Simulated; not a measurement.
# Sb2Se3 (quintuple layer): band gap by G0W0 on PBE

How far does one-shot GW move the PBE gap of Sb2Se3 (quintuple layer)?

Method: PBE, then G0W0 on it, plane waves, PAW.

### 1. Starting point

The cell holds 5 atoms: 3 Se and 2 Sb. Its edges and angles: a = 4.060 Å, b = 4.060 Å, c = 41.200 Å, α = 90.0°, β = 90.0°, γ = 120.0°. Vacuum lies along c.

The start is a generated structure, not a measured one. Spin-orbit coupling is left out unless a step names it. The Coulomb interaction is cut off across the vacuum.

### 2. Relaxing the structure

Gaps follow bond lengths, so the structure is brought to rest first.

This step: DFT, PBE, plane waves, PAW; PAW set soft_1.

Input file input.yaml:

```yaml
crystal:
  lattice:
    - [4.06, 0.0, 0.0]
    - [-2.03, 3.5160631394, 0.0]
    - [0.0, 0.0, 41.2]
  atoms:
    - { symbol: Se, position: [0.0, 0.0, 0.5] }
    - { symbol: Sb, position: [0.3333333333, 0.6666666667, 0.5461165049] }
    - { symbol: Sb, position: [0.6666666667, 0.3333333333, 0.4538834951] }
    - { symbol: Se, position: [0.6666666667, 0.3333333333, 0.5849514563] }
    - { symbol: Se, position: [0.3333333333, 0.6666666667, 0.4150485437] }
  periodic: [true, true, false]
kpoints:
  mp_grid: { grid: [6, 6, 1] }
hamiltonian:
  xc: pbe
  pseudopotentials: { kind: paw, paw: { folder: soft_1 } }
scf:
  occupations: { method: fermi_dirac, width: 0.02 }
relax:
  f_tol: 0.01
  max_steps: 100
  cell: {}
```

Command:

```sh
> dft run input.yaml --threads 4 --pin off --max-ram 17510MiB --backend cpu --events-out ev --progress --plain --runs-dir out
```

Numbers of over 12 decimals in the logs are rounded to 6 here.

The log of the run:

```text
Engine: dft, aarch64-unknown-linux-gnu
Pseudopotentials: kind: paw
Pseudopotential: Se, paw, valence charge 16, recommended cutoff 420 eV (normal), soft_1/Se.paw
Pseudopotential: Sb, paw, valence charge 15, recommended cutoff 420 eV (normal), soft_1/Sb.paw
Functional definition: PBE
  parameter kappa = 0.804
  parameter beta = 0.066725
  exchange = pbe_x(kappa = kappa, mu = beta*pi^2/3)
  correlation = pbe_c(beta = beta)
Crystal: 5 atoms, lattice volume = 588.139 Å³
Basis set: ecut = 420 eV, 11489 PW (Γ), exchange–correlation on 60×60×576 points (8 copies of the dense FFT grid, shifted against one another)
Bands: 47, of which v1, the nominal top of the filled ones, is band 39 counted from 1 (38 counted from 0)
Symmetry: 12 space group operations
Space group: P-3m1 (ITA 164), of the structure as read, at distance tolerance 8.4e-5 Å
k-points: 7 of 36
Non-local potential: Se, projectors of the file, l = 0: 2, l = 1: 2, l = 2: 3, l = 3: 1
Non-local potential: Sb, projectors of the file, l = 0: 2, l = 1: 2, l = 2: 2, l = 3: 1
PAW form: soft (Blöchl's): semilocal exchange-correlation on the pseudo side does not see the compensation charge
PAW one-centre angular grid: Se, 590 points (default); XC on 64 Gauss nodes
PAW one-centre angular grid: Sb, 590 points (default); XC on 64 Gauss nodes
Initial density: superposition of atomic densities (neutral atoms: chi_scale 0, normalization atom)
Initial wavefunctions: pseudopotential atomic-orbital guess
Functional: x = pbe(κ = 0.804, μ = 0.219515), c = pbe(β = 0.066725)
SCF iter   1: F=—  HF=-29378.292459 eV  |F-HF|=—  |Δ(HF+E_count)|=         —  Δρ=1.38e-2  dr2=2.75e0  ethr=3.10e-3  ⟨swp⟩=15.1  Hψ=1807  notcnv=0
preconditioner: auto → Resta (q_TF=auto, 1.948 Å⁻¹)  ε∞=1.8  [insulator: Δε(μ)=1.121 eV  Ē_g=9.108 eV  σ=0.020 eV  W_gap=1.00  n_scr=90 (ndim 8)  ℏωp=8.1 eV  f_vac=0.744  D(μ)=0.00/eV (n_scr^D=0)  ε∞_Penn≈1.8  vacuum switching on, ρ_ref=6.0e-3 e/Å³]
SCF iter   2: F=—  HF=-29377.980901 eV  |F-HF|=—  |Δ(HF+E_count)|=   3.12e-1  Δρ=8.22e-3  dr2=2.86e0  ethr=3.10e-3  ⟨swp⟩=4.1  Hψ=614  notcnv=0  defer=11
SCF iter   3: F=—  HF=-29377.802377 eV  |F-HF|=—  |Δ(HF+E_count)|=   1.79e-1  Δρ=5.63e-3  dr2=9.88e-1  ethr=3.10e-3  ⟨swp⟩=3.9  Hψ=539  notcnv=0  defer=11
SCF iter   4: F=—  HF=-29377.709323 eV  |F-HF|=—  |Δ(HF+E_count)|=   9.31e-2  Δρ=2.87e-3  dr2=1.30e-1  ethr=1.27e-3  ⟨swp⟩=2.6  Hψ=474  notcnv=0  defer=11
SCF iter   5: F=—  HF=-29377.697644 eV  |F-HF|=—  |Δ(HF+E_count)|=   1.17e-2  Δρ=6.69e-4  dr2=3.69e-3  ethr=1.67e-4  ⟨swp⟩=3.1  Hψ=501  notcnv=0  defer=11
SCF iter   6: F=—  HF=-29377.697676 eV  |F-HF|=—  |Δ(HF+E_count)|=   3.14e-5  Δρ=1.35e-4  dr2=1.06e-4  ethr=4.73e-6  ⟨swp⟩=2.0  Hψ=450  notcnv=0  defer=11
SCF iter   7: F=—  HF=-29377.697714 eV  |F-HF|=—  |Δ(HF+E_count)|=   3.81e-5  Δρ=3.87e-5  dr2=8.51e-6  ethr=1.36e-7  ⟨swp⟩=3.1  Hψ=523  notcnv=0  defer=11
SCF iter   8: F=—  HF=-29377.697800 eV  |F-HF|=—  |Δ(HF+E_count)|=   8.64e-5  Δρ=6.15e-6  dr2=2.91e-7  ethr=1.09e-8  ⟨swp⟩=2.9  Hψ=617  notcnv=0  defer=11
SCF iter   9: F=-29377.697800 eV  HF=-29377.697800 eV  |F-HF|=2.83e-8  |Δ(HF+E_count)|=   1.08e-7  Δρ=1.91e-6  dr2=1.78e-8  ethr=1.28e-10  ⟨swp⟩=7.0  Hψ=1432  notcnv=0
SCF 1 converged in 9 iterations: F = -29377.697800 eV  dr2 = 1.78e-8
  greatest PAW one-centre occupation: 1.000 electrons in one spin orbital (limit 2), on the Se atom at site 0 (counted from 0), in its partial waves of l = 2
relax step   1: F+E_penalty+E_count = -29377.69780036 eV  Δ(F+E_penalty+E_count) = +0.000e0 eV  max|allowed force component| = 3.042e-1 eV/Å  Δτ_max = 0.0000 Å  P = -0.579 N/m  Ω = 588.139 Å³  fix = [c, alpha, beta]  reactions: c -0.000 N/m  (9 SCF iters, dr2 threshold 1.00e-7 eV, accepted)
[...]
relax step   2: F+E_penalty+E_count = -29377.68101895 eV  Δ(F+E_penalty+E_count) = +1.678e-2 eV  max|allowed force component| = 4.528e-1 eV/Å  Δτ_max = 0.1346 Å  P = +0.857 N/m  Ω = 592.066 Å³  energy of the carried Pulay correction = -7.381e-5 eV  fix = [c, alpha, beta]  (7 SCF iters, dr2 threshold 5.00e-7 eV, rejected (line search))
[...]
relax step   3: F+E_penalty+E_count = -29377.71123705 eV  Δ(F+E_penalty+E_count) = -1.344e-2 eV  max|allowed force component| = 2.743e-3 eV/Å  Δτ_max = 0.0513 Å  P = -0.056 N/m  Ω = 589.506 Å³  energy of the carried Pulay correction = -2.575e-5 eV  fix = [c, alpha, beta]  reactions: c -0.000 N/m  (11 SCF iters, accepted)
[...]
relax step   4: F+E_penalty+E_count = -29377.71126507 eV  Δ(F+E_penalty+E_count) = -2.803e-5 eV  max|allowed force component| = 3.086e-4 eV/Å  Δτ_max = 0.0004 Å  P = -0.020 N/m  Ω = 589.126 Å³  energy of the carried Pulay correction = -1.860e-5 eV  fix = [c, alpha, beta]  reactions: c -0.000 N/m  (6 SCF iters, dr2 threshold 2.76e-9 eV, accepted)
[...]
relax step   5: F+E_penalty+E_count = -29377.71128512 eV  Δ(F+E_penalty+E_count) = -2.005e-5 eV  max|allowed force component| = 3.045e-4 eV/Å  Δτ_max = 0.0000 Å  P = -0.020 N/m  Ω = 589.126 Å³  fix = [c, alpha, beta]  reactions: c -0.000 N/m  stress off target by 1.99e-2 N/m on what of the cell is left free  SCF on the basis re-selected at this cell (its energy is not comparable with the rows above)  (8 SCF iters)
basis re-selected at this cell: Δ(F+E_penalty+E_count) = -2.005e-5 eV, ΔP = +0.000 N/m vs the last step (what re-selecting the basis moved, of the pressure what is left beyond the Pulay correction that the steps carried, after the strain that the cell walked since its last selection, with what the two solves' SCF thresholds leave and, on support functions, any second-order correction that the steps lacked; it is no m [...]
SCF converged after 8 iterations
Free energy (F): -29377.711285 eV
Harris-Foulkes:  -29377.711285 eV  (|F-HF|=7.60e-10)
Internal energy: -29377.711285 eV  (E = F + TS)
E sigma→0 (E₀):  -29377.711285 eV
Fermi energy:    -5.271930 eV
--- Per-component energies (eV) ---
  E_band       = -2581.696164
  E_kinetic    = 651.412444
  E_local      = -294930.066300  (includes V_loc(G=0)·N_el)
  E_nonlocal   = -286.958881
  E_hartree    = 146851.513107
  E_xc         = -453.380987
  E_vxc        = -452.500661  (∫ρ·V_xc dr)
  E_paw        = -15470.328435  (= ΣΔE_a)
  E_vpaw       = -1266.608362  (= ΣTr[D̂ρ^β])
  E_aug_tail   = -0.000832  (compensation charges beyond the density's cutoff)
  E_ewald      = 134260.098598
  E_smearing   = -0.000000  (= −TS)
  E_closure    = -0.000000  (closes the sum)
  Σ components = -29377.711285   (vs F -29377.711285, Δ=0.00e0)
--- Forces (eV/Å), atoms counted from 1 ---
  atom   1  Se    -0.00000000     0.00000000     0.00000000
  atom   2  Sb    -0.00000000    -0.00000000    -0.00030450
  atom   3  Sb     0.00000000     0.00000000     0.00030450
  atom   4  Se     0.00000000    -0.00000000    -0.00019286
  atom   5  Se    -0.00000000     0.00000000     0.00019286
  max |Σ_I F_I| component: 3.70e-17 eV/Å
--- 2D stress c σ (N/m, compression-positive) ---
       -0.019867      -0.000000       0.000000
       -0.000000      -0.019867       0.000000
        0.000000       0.000000      -0.000000
  P = ½ c Tr σ = -0.0199 N/m
--- Relaxed structure (4 steps of the walk, 3 accepted, 1 SCFs on fresh bases) ---
  F+E_penalty+E_count = -29377.71128512 eV   max|allowed force component| = 3.045e-4 eV/Å   (the final SCF, on the basis selected at the relaxed cell)
  cell:  # Å, volume = 589.1260 Å³
    - [4.063406, 0.0, 0]
    - [-2.031703, 3.519012, 0]
    - [0, 0, 41.2]
  atoms:
    - { symbol: Se, position: [0, 0, 0.5] }
    - { symbol: Sb, position: [0.333333, 0.666667, 0.545971] }
    - { symbol: Sb, position: [0.666667, 0.333333, 0.454029] }
    - { symbol: Se, position: [0.666667, 0.333333, 0.583718] }
    - { symbol: Se, position: [0.333333, 0.666667, 0.416282] }
```

It took 12 s on 4 threads of Arm Neoverse V2, shared host; peak memory 1 GiB.

Step by step:

| step | energy less that of the first step (eV) | largest force component (eV/Å) | volume (Å³) |
| --- | --- | --- | --- |
| 1 | 0.0000 | 0.3042 | 588.14 |
| 2 | 0.0168 | 0.4528 | 592.07 |
| 3 | -0.0134 | 0.0027 | 589.51 |
| 4 | -0.0135 | 0.0003 | 589.13 |
| 5* | -0.0135 | 0.0003 | 589.13 |

Relaxation steps marked * repeat the geometry before them on a plane-wave basis chosen anew for their cell, so energy and pressure can jump there. Relaxation step 2 was tried and not accepted.

The run keeps the 12 symmetry operations that it works with, so distortions that break them were not tested.

| cell as run | before | after | change |
| --- | --- | --- | --- |
| a (Å) | 4.060 | 4.063 | +0.1 % |
| b (Å) | 4.060 | 4.063 | +0.1 % |

The atoms that moved most (Å, along periodic axes as changes of fractional coordinates times the final cell, across vacuum about the mean position):

| atom | dx | dy | dz | length |
| --- | --- | --- | --- | --- |
| Se5 | 0.000 | 0.000 | 0.051 | 0.051 |
| Se4 | 0.000 | 0.000 | -0.051 | 0.051 |
| Sb2 | 0.000 | 0.000 | -0.006 | 0.006 |
| Sb3 | 0.000 | 0.000 | 0.006 | 0.006 |

Final coordinates:

```xyz
5
Lattice="4.0634 0.0000 0.0000 -2.0317 3.5190 0.0000 0.0000 0.0000 41.2000" Properties=species:S:1:pos:R:3
Se    0.0000    0.0000   20.6000
Sb    0.0000    2.3460   22.4940
Sb    2.0317    1.1730   18.7060
Se    2.0317    1.1730   24.0492
Se    0.0000    2.3460   17.1508
```

### 3. The PBE band structure

Levels along a band path, at the cheap level, show where the edges lie and whether the meshes to come will hold them.

The cell differs from the one that the last finished run ended in (c 41.200 → 37.000 Å).

Input file input.yaml:

```yaml
crystal:
  lattice:
    - [4.0634055082, 0.0, 0.0]
    - [-2.0317027541, 3.519012396, 0.0]
    - [0.0, 0.0, 37.0]
  atoms:
    - { symbol: Se, position: [0.0, 0.0, 0.5] }
    - { symbol: Sb, position: [0.3333333333, 0.6666666667, 0.5511895415] }
    - { symbol: Sb, position: [0.6666666667, 0.3333333333, 0.4488104585] }
    - { symbol: Se, position: [0.6666666667, 0.3333333333, 0.5932210228] }
    - { symbol: Se, position: [0.3333333333, 0.6666666667, 0.4067789772] }
  periodic: [true, true, false]
kpoints:
  mp_grid: { grid: [6, 6, 1] }
  band_path:
    path:
      - [0, 0, 0]
      - [0.5, 0, 0]
      - [0.3333333333333, 0.3333333333333, 0]
      - [0, 0, 0]
    npoints: 10
hamiltonian:
  xc: pbe
  pseudopotentials: { kind: paw, paw: { folder: soft_1 } }
scf:
  occupations: { method: fermi_dirac, width: 0.02 }
  n_extra_bands: 5
output:
  eigenvalues: true
  forces: true
  stress: true
  write_density: true
  write_potential: true
  elf: true
  volumetric_format: npy
```

The log of the run:

```text
[...]
Crystal: 5 atoms, lattice volume = 529.069 Å³
Basis set: ecut = 420 eV, 10299 PW (Γ), exchange–correlation on 60×60×500 points (8 copies of the dense FFT grid, shifted against one another)
Bands: 44, of which v1, the nominal top of the filled ones, is band 39 counted from 1 (38 counted from 0)
Symmetry: 12 space group operations
[...]
k-points: 7 of 36
[...]
SCF iter   1: F=—  HF=-29378.300282 eV  |F-HF|=—  |Δ(HF+E_count)|=         —  Δρ=1.44e-2  dr2=2.54e0  ethr=3.10e-3  ⟨swp⟩=16.7  Hψ=1609  notcnv=0
[...]
SCF iter   9: F=-29377.711283 eV  HF=-29377.711283 eV  |F-HF|=6.44e-9  |Δ(HF+E_count)|=   2.32e-7  Δρ=2.14e-6  dr2=2.83e-8  ethr=1.28e-10  ⟨swp⟩=22.9  Hψ=3041  notcnv=0
SCF 1 converged in 9 iterations: F = -29377.711283 eV  dr2 = 2.83e-8
  Residual-converged pass: ⟨swp⟩=1.1  Hψ=337  notcnv=0  max |occ|·‖R‖ = 7.0e-9 eV (tolerance 1.0e-8 eV)  dr2=2.83e-8  dr2_onsite=9.84e-9  max |Δocc| = 1.7e-16
[...]
NSCF: frozen V_eff on 31 k-points
SCF converged after 9 iterations
Free energy (F): -29377.711283 eV
[...]
Internal energy: -29377.711283 eV  (E = F + TS)
E sigma→0 (E₀):  -29377.711283 eV
Fermi energy:    -5.272034 eV
[...]
--- Forces (eV/Å), atoms counted from 1 ---
  atom   1  Se     0.00000000     0.00000000     0.00000000
  atom   2  Sb     0.00000000    -0.00000000    -0.00029967
  atom   3  Sb     0.00000000     0.00000000     0.00029967
  atom   4  Se     0.00000000     0.00000000    -0.00019695
  atom   5  Se     0.00000000    -0.00000000     0.00019695
  max |Σ_I F_I| component: 2.31e-18 eV/Å
--- 2D stress c σ (N/m, compression-positive) ---
       -0.019737       0.000000       0.000000
       -0.000000      -0.019737      -0.000000
        0.000000       0.000000       0.000000
  P = ½ c Tr σ = -0.0197 N/m
--- Band table (eV; the first three rows and the last of 7) ---
  k-point 0: bands = [... 35 lower, -6.6108, -6.6108, -6.4926, -5.8558, -4.9514, -3.9276, -3.9276, -3.1053, ... 1 higher]
  k-point 1: bands = [... 35 lower, -7.2573, -6.5202, -5.9901, -5.6288, -4.2432, -3.5611, -3.4731, -3.0287, ... 1 higher]
  k-point 2: bands = [... 35 lower, -7.3268, -7.0566, -6.6704, -5.7282, -4.2235, -3.2468, -2.9513, -2.3664, ... 1 higher]
  k-point 6: bands = [... 35 lower, -8.2563, -7.3234, -6.0367, -6.0367, -3.6336, -2.7914, -2.7914, -1.5313, ... 1 higher]
```

It took 6 s on 4 threads; peak memory 1 GiB.

In the SCF lines HF is the Harris–Foulkes energy and dr2 the Hartree energy of the density residual, in eV; the loop may stop once dr2 is under the threshold and the program's other checks hold. Hψ counts applications of the Hamiltonian.

Numbers from this step:

| Item | Value |
| --- | --- |
| filled bands | 39 |
| gap | 0.5547 eV |
| valence top at | k = (0.250, 0.000, 0.000) |
| conduction bottom at | Γ |
| least direct gap | 0.9044 eV |
| cell height | 37.00 Å |
| thickness between outer atoms | 6.898 Å |
| ionisation potential (top face) | 5.506 eV |
| electron affinity (top face) | 4.951 eV |

The gap is indirect, with the least direct gap 0.35 eV higher.

The electronic bands at the labelled points (eV, zero at the top of the highest nominally filled band):

| point | band 36 | band 37 | band 38 | band 39 | band 40 | band 41 | band 42 | band 43 |
| --- | --- | --- | --- | --- | --- | --- | --- | --- |
| Γ | -1.10 | -1.10 | -0.99 | -0.35 | 0.55 | 1.58 | 1.58 | 2.40 |
| halfway | -1.69 | -1.20 | -1.07 | 0.00 | 1.27 | 2.16 | 2.43 | 2.98 |
| M | -2.15 | -1.50 | -1.27 | -0.57 | 1.30 | 2.29 | 2.40 | 3.25 |
| halfway | -2.64 | -1.55 | -0.96 | -0.29 | 1.95 | 2.00 | 2.69 | 3.66 |
| K | -2.75 | -1.82 | -0.53 | -0.53 | 1.87 | 2.71 | 2.71 | 3.97 |
| halfway | -2.07 | -1.31 | -0.43 | -0.23 | 1.72 | 2.01 | 2.52 | 2.87 |
| Γ | -1.10 | -1.10 | -0.99 | -0.35 | 0.55 | 1.58 | 1.58 | 2.40 |

ELF in the ca plane at fractional y = 0.333, with atoms of Sb and Se within 0.2 Å of it. It is the smooth field of the valence electrons, not physical close to the nuclei.

Ten even steps from '0' (0.00) to '9' (0.84), each cell a mean:
```
00000000000000001244444444433432122357888874
00000000000000000012244334542111002478889997
00000000000000000001233111453100002587448998
00000000000000000000233111453000002686217998
00000000000000000001233212452100002588558998
00000000000000000112344444542211012478889986
00000000000000001345554444433443223357888764
00000000000000013677764322246765334444444321
00000000000000125788875211257876444432110000
00000000000000125788875211257876444432211000
00000000000000013567764332236764334444555421
```
Columns run along c (16.0 Å, from fractional 0.21 to 0.64 of the cell), rows up along a (4.1 Å). Atoms in or near the plane, at fractional coordinates: Sb at (0.45, 0.67), Se at (0.59, 0.67).

Electrostatic potential energy in the ca plane at fractional y = 0.333, with atoms of Sb and Se within 0.2 Å of it. With pseudopotentials it is smooth inside the atoms' cores, unlike the true potential.

Ten even steps from '0' (-38 eV) to '9' (0 eV), each cell a mean:
```
99999999999999999999987656789999988888778999
99999999999999999999874000479999999985444799
99999999999999999999860000168999999864785589
99999999999999999999850000058999999864996489
99999999999999999999861000168999999864674589
99999999999999999999874101589999999886445799
99999999999999999999987666889999988888778999
99999999999999999998888888999888887788999999
99999999999999999998889999998888877778999999
99999999999999999998889999998888877778999999
99999999999999999999888888899889887888999999
```
Columns run along c (16.0 Å, from fractional 0.21 to 0.64 of the cell; values clipped at the 3rd and 97th percentile), rows up along a (4.1 Å). Atoms in or near the plane, at fractional coordinates: Sb at (0.45, 0.67), Se at (0.59, 0.67).

(Part 1 of 2 ends here.)

[Paths, hosts, dates, memory and timing lines, banners, echoed tables and standing remarks are left out of the program output.]

[Logs are printed without paths, hosts, clocks, repeated set-up lines and the standing remarks that a program may print on its own settings, such as how far it seeks lower states.]

[Runs of the session that timed out or met a known fault of the program may be left out.]

[Cells called generated may have been cut or substituted from an entry of the Crystallography Open Database or the Materials Project.]

[Hosts, paths, dates, database ids (printed as entryN), source tags and the programs' standing remarks are cut or masked in the printed files.]
